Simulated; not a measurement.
Rows from a G0W0 calculation on MoSSe/MoSSe (bilayer of trigonal-prismatic sheets) (G0W0 on PBE, plane waves, PAW; PAW set soft_1; 6×6×1 mesh, 224 empty bands, screening to 41 eV, PAW set soft_1 files), in eV. Spin-orbit coupling is left out.

| row | Σx | Σc | Vxc | Z |
| --- | --- | --- | --- | --- |
| A | -19.38 | 1.77 | -17.91 | 0.72 |
| B | -13.89 | -3.62 | -18.41 | 0.74 |
| C | -18.41 | 1.53 | -17.12 | 0.73 |
| D | -19.21 | 1.11 | -18.50 | 0.73 |
| E | -13.61 | -3.29 | -17.72 | 0.74 |
| F | -13.87 | -3.69 | -18.50 | 0.73 |

Question: Which rows are filled states and which are empty ones, and how can one tell?

Filled: A, C and D. Empty: B, E and F. The sign of Σc tells: for a filled state bare exchange, which holds its interaction with itself, lies below Vxc (Σx − Vxc is -0.7 eV or lower here) and screening gives part back as a positive Σc. For an empty state Σx lies above Vxc (+4.1 eV or more) and the Coulomb hole leaves Σc negative.

Measured cost: 95 s on 4 threads of Intel Xeon Platinum 8375C at 2.90GHz (Ice Lake), shared host (G0W0, PBE, MoSeS, 6 atoms, k-mesh 6×6×1, cutoff 420 eV, 224 empty bands, screening cutoff 41 eV, contour deformation).

[Runs of the session that timed out or met a known fault of the program may be left out.]

[Cells called generated may have been cut or substituted from an entry of the Crystallography Open Database or the Materials Project.]

[Hosts, paths, dates, database ids (printed as entryN), source tags and the programs' standing remarks are cut or masked in the printed files.]
